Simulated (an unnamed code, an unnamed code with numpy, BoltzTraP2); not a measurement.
# LiBiSe2 (invented, alpha-NaFeO2 type): band edges, effective masses and transport, part 3 of 4

Aim: where do the bands of LiBiSe2 (invented, alpha-NaFeO2 type) have their extrema, how heavy are electrons and holes, and what Seebeck coefficient follows?

unnamed code; DFT LDA, scalar-relativistic, plane waves, PAW.

So far, gap on the ground-state mesh (eV): step 2 (a first look on a coarse mesh) 0.985; step 3 (rough relaxation) 0.797; step 4 (relaxing the structure) 0.877; step 6 (bands over the whole zone) 0.877.

### Step 10. Transport from the interpolated bands

Boltzmann transport with one relaxation time: doping only moves the chemical potential, and τ drops out of the Seebeck and Hall coefficients.

This step: DFT LDA, scalar-relativistic, plane waves, PAW (unnamed code with numpy post-processing).

This step gave:

```yaml
hole_density_of_states_mass_at_300_k: 0.677 m_e, all valleys
electron_density_of_states_mass_at_300_k: 0.215 m_e, all valleys; rough where light
gap_used: 0.8088 eV
```

Rigid bands, constant relaxation time; rows that the mesh does not resolve are left out; y agrees with x. Transport, by row, the first 40 of 48 rows:

```
T (K)  doping (cm^-3, + holes)  mu - E_VBM (eV)  S x (uV/K)  S z (uV/K)  sigma/tau x (1/(Ω m s))  sigma/tau z (1/(Ω m s))  kappa_e/tau x (W/(m K s))  kappa_e/tau z (W/(m K s))  S² sigma/tau x (W/(m K² s))  S² sigma/tau z (W/(m K² s))  R_H, B along z (cm³/C)  Lorenz number (1e-8 V²/K²)  conductivity mass (m_e)  minority/majority carriers  mean S with tau ~ 1/DOS (uV/K)
  300                 -1.00e21            1.331       -46.3       -71.9                  8.26e19                  5.58e19                    5.61e14                    3.45e14                      1.77e11                      2.88e11                -0.00332                        2.21                    0.382                    6.20e-25                           -31.5
  300                 -3.00e20            1.211       -56.7      -171.7                  3.21e19                  7.40e18                    2.68e14                    7.16e13                      1.03e11                      2.18e11                 -0.0188                        2.83                    0.355                    2.10e-22                            31.3
  300                 -1.00e20            1.076       -46.7       -35.3                  1.39e19                  1.80e18                    1.03e14                    1.67e13                      3.03e10                       2.24e9                 -0.0625                        2.53                    0.286                    1.20e-19                            -2.2
  300                 -3.00e19           0.9485       -76.9       -58.8                  5.04e18                  9.08e17                    3.46e13                    5.86e12                      2.98e10                       3.14e9                  -0.209                        2.28                    0.231                    5.40e-17                           -32.2
  300                 -1.00e19           0.8748      -129.8      -112.9                  1.84e18                  3.90e17                    1.17e13                    2.25e12                      3.11e10                       4.97e9                  -0.627                         2.1                    0.207                    2.80e-15                             -79
  300                 -3.00e18           0.8234      -212.6      -196.3                  5.79e17                  1.32e17                    3.44e12                    6.94e11                      2.61e10                       5.09e9                   -2.09                        1.96                    0.197                    6.80e-14                          -156.5
  300                 -1.00e18           0.7885      -300.2      -284.3                  1.96e17                  4.58e16                    1.13e12                    2.31e11                      1.76e10                       3.70e9                   -6.26                         1.9                    0.194                    7.90e-13                          -241.7
  300                 -1.00e17           0.7259      -495.3      -479.6                  1.97e16                  4.67e15                    1.12e11                    2.31e10                       4.83e9                       1.07e9                   -62.7                        1.87                    0.192                    8.90e-11                          -435.4
  300                  1.00e17           0.1276       659.6         614                  3.50e15                  8.01e15                    2.18e10                    3.68e10                       1.52e9                       3.02e9                    65.8                        1.79                    0.563                    9.00e-11                           592.9
  300                  1.00e18           0.0675       461.5         416                  3.51e16                  7.98e16                    2.19e11                    3.68e11                       7.47e9                      1.38e10                    6.58                        1.79                    0.564                    8.80e-13                           395.2
  300                  3.00e18           0.0378       367.6       322.4                  1.06e17                  2.37e17                    6.66e11                    1.11e12                      1.43e10                      2.47e10                    2.19                        1.81                    0.564                    9.30e-14                           302.1
  300                  1.00e19            0.002       266.4       222.1                  3.63e17                  7.68e17                    2.30e12                    3.74e12                      2.57e10                      3.79e10                   0.656                        1.86                    0.566                    7.00e-15                           203.4
  300                  3.00e19          -0.0396       179.3       137.5                  1.16e18                  2.13e18                    7.61e12                    1.14e13                      3.71e10                      4.03e10                   0.217                           2                    0.571                    4.70e-16                           121.2
  300                  1.00e20          -0.1124         103        66.6                  4.32e18                  5.68e18                    3.19e13                    3.77e13                      4.59e10                      2.52e10                  0.0631                        2.36                     0.59                    8.40e-18                              49
  300                  3.00e20          -0.2198        84.6        62.6                  1.43e19                  1.20e19                    1.32e14                    1.19e14                      1.02e11                      4.71e10                  0.0182                        3.14                    0.624                    4.40e-20                            -1.2
  300                  1.00e21          -0.3285        88.7        99.8                  5.28e19                  4.07e19                    3.86e14                    3.15e14                      4.15e11                      4.06e11                 0.00344                        2.48                    0.578                    2.00e-22                             8.8
  600                 -1.00e21            1.319       -77.9      -116.9                  7.89e19                  5.37e19                    9.93e14                    5.75e14                      4.79e11                      7.34e11                -0.00335                        2.02                      0.4                    3.40e-13                           -24.4
  600                 -3.00e20            1.176      -105.2      -224.4                  3.06e19                  1.01e19                    5.13e14                    1.67e14                      3.38e11                      5.11e11                 -0.0183                        2.79                    0.356                    1.80e-11                            19.5
  600                 -1.00e20            1.048      -109.4      -194.6                  1.30e19                  2.32e18                    2.23e14                    8.09e13                      1.56e11                      8.77e10                 -0.0626                         3.1                    0.299                    6.60e-10                           -14.8
  600                 -3.00e19            0.922        -152      -159.5                  4.64e18                  8.24e17                    6.88e13                    2.08e13                      1.07e11                      2.10e10                  -0.212                        2.61                    0.251                     2.50e-8                           -73.4
  600                 -1.00e19           0.8364      -221.9      -213.1                  1.67e18                  3.20e17                    2.27e13                    6.12e12                      8.20e10                      1.45e10                  -0.637                        2.35                    0.231                     3.90e-7                          -145.6
  600                 -3.00e18           0.7621      -315.4      -302.5                  5.15e17                  1.03e17                    6.75e12                    1.75e12                      5.13e10                       9.43e9                   -2.12                        2.24                    0.224                     5.50e-6                          -239.3
  600                 -1.00e18           0.7016        -407      -392.9                  1.73e17                  3.51e16                    2.25e12                    5.78e11                      2.87e10                       5.42e9                   -6.36                        2.21                    0.221                     5.30e-5                          -330.8
  600                 -1.00e17           0.5812      -601.1      -572.6                  1.75e16                  3.60e15                    2.72e11                    1.20e11                       6.33e9                       1.18e9                   -63.1                        2.86                     0.22                      0.0055                          -526.5
  600                  1.00e17           0.3117       744.2       715.8                  4.28e15                  6.22e15                    2.70e11                    1.29e11                       2.37e9                       3.18e9                    50.5                        7.55                    0.575                      0.0055                             565
  600                  1.00e18           0.1925       587.3       523.7                  4.17e16                  6.15e16                    8.10e11                    9.24e11                      1.44e10                      1.69e10                    5.91                        2.93                    0.584                     5.50e-5                             475
  600                  3.00e18           0.1349       493.6       429.9                  1.25e17                  1.84e17                    2.39e12                    2.77e12                      3.05e10                      3.39e10                    1.97                        2.89                    0.584                     6.00e-6                           381.8
  600                  1.00e19           0.0698       392.1       329.2                  4.22e17                  6.02e17                    8.05e12                    9.32e12                      6.48e10                      6.52e10                   0.587                        2.93                    0.585                     5.10e-7                           279.8
  600                  3.00e19           0.0051       303.9       243.6                  1.29e18                  1.73e18                    2.51e13                    2.87e13                      1.19e11                      1.02e11                   0.192                        3.05                    0.588                     4.90e-8                           189.4
  600                  1.00e20          -0.0811       223.2         173                  4.54e18                  5.08e18                    9.06e13                    1.01e14                      2.26e11                      1.52e11                  0.0542                        3.32                    0.597                     2.80e-9                            99.1
  600                  3.00e20          -0.1818       180.7       159.8                  1.46e19                  1.29e19                    2.70e14                    2.82e14                      4.76e11                      3.29e11                  0.0151                        3.26                    0.603                    1.30e-10                            35.8
  600                  1.00e21          -0.3024       137.4       146.9                  5.08e19                  4.19e19                    6.57e14                    5.93e14                      9.60e11                      9.05e11                 0.00307                        2.21                    0.589                    3.80e-12                            27.5
  900                 -1.00e21            1.298      -101.6      -146.7                  7.41e19                  5.15e19                    1.30e15                    7.78e14                      7.65e11                      1.11e12                -0.00345                        1.88                    0.423                     5.20e-9                             -17
  900                 -3.00e20            1.133      -145.4      -251.8                  2.84e19                  1.19e19                    6.53e14                    2.45e14                      6.00e11                      7.54e11                 -0.0179                        2.51                    0.369                     1.50e-7                              -4
  900                 -1.00e20           0.9981      -175.4      -299.9                  1.16e19                  3.18e18                    3.00e14                    1.21e14                      3.56e11                      2.86e11                 -0.0623                        3.04                    0.321                     2.50e-6                           -46.8
  900                 -3.00e19           0.8677      -233.6      -328.2                  4.01e18                  9.22e17                    1.02e14                    4.57e13                      2.19e11                      9.94e10                  -0.216                        3.09                    0.284                     4.50e-5                          -119.7
  900                 -1.00e19           0.7666      -310.1      -385.3                  1.42e18                  3.16e17                    3.52e13                    1.64e13                      1.36e11                      4.69e10                  -0.652                        3.07                    0.269                     5.00e-4                          -201.6
  900                 -3.00e18           0.6672      -403.8      -461.3                  4.38e17                  9.79e16                    1.21e13                    6.64e12                      7.14e10                      2.08e10                   -2.16                        3.53                    0.262                      0.0059                          -299.2
  900                 -1.00e18           0.5836        -473      -454.8                  1.56e17                  3.67e16                    8.20e12                    6.55e12                      3.48e10                       7.59e9                      -6                        7.32                        -                        0.05                          -384.1
  900                 -1.00e17           0.4833      -359.7        70.5                  5.14e16                  1.92e16                    1.48e13                    9.97e12                       6.65e9                     95300000                   -14.7                        36.1                        -                        0.66                          -439.2
```

Mean of the diagonal. Seebeck coefficient against p-type doping:

```
p-type doping (cm^-3)  300 K (μV/K)  600 K (μV/K)  900 K (μV/K)
               1.0e17           644           735         -10.8
               1.0e18           446           566           526
               3.0e18           352           472           565
               1.0e19           252           371           482
               3.0e19           165           284           394
               1.0e20          90.9           206           305
               3.0e20          77.3           174           239
               1.0e21          92.4           141           172
```

The density of states has structure finer than the step of the table below, so its rows give means over 0.2 eV, whole bins alone (the curve runs from -1.5 to 2.3 eV). Peaks (eV: height): -1.18: 3.94, 1.94: 3.75.

The density of states by energy, zero at the valence-band maximum; means over each step:

energy (eV), density of states (states/eV/cell) and a bar:
```
     -1.4       3.20 #########################
     -1.2       3.79 ##############################
     -1.0       3.44 ###########################
     -0.8       1.67 #############
     -0.6       1.61 #############
     -0.4       1.56 ############
     -0.2       0.23 ##
      0.0       0.04 
      0.2       0.00 
      0.4       0.00 
      0.6       0.00 
      0.8       0.01 
      1.0       0.05 
      1.2       0.27 ##
      1.4       0.83 #######
      1.6       1.07 ########
      1.8       2.77 ######################
      2.0       3.42 ###########################
      2.2       2.68 #####################
```

The hot, lightly doped rows show conduction by both carriers. Its onset is set by the gap, which a semilocal level does not get right.

Settings: bands on 18×18×18 points, 3236 star functions (5 a point), sums on 120×120×120; no shift of the gap.

The thermal density-of-states mass of electrons, 0.21 mₑ, agrees with 0.20 mₑ from the curvature and the valley count.

Measured cost of this study's runs, whether or not they are used above (unnamed code, LDA, LiBiSe2, 4 atoms, cutoff 420 eV), all on 2 threads of AMD EPYC 9R45 (Zen 5), shared host:

| run | k-mesh | dense mesh | runs | wall time |
| --- | --- | --- | --- | --- |
| SCF | 6×6×6 | – | 1 | 1 s |
| cell relaxation | 6×6×6 | – | 1 | 4.7 s |
| cell relaxation | 9×9×9 | – | 2 | 4.9 to 8.2 s each |
| SCF, dense-mesh levels and bands, from a saved state | 9×9×9 | 18×18×18 | 1 | 13 s |
| SCF and states at listed k-points, from a saved state | 9×9×9 | – | 3 | 3 to 6.6 s each |

[end of part 3 of 4]

[Launcher and loader lines and one remark on files are left out of these logs.]

[Logs are printed without paths, hosts, clocks, repeated set-up lines and the standing remarks that a program may print on its own settings, such as how far it seeks lower states.]

[Hosts, paths, dates, database ids (printed as entryN), source tags and the programs' standing remarks are cut or masked in the printed files.]
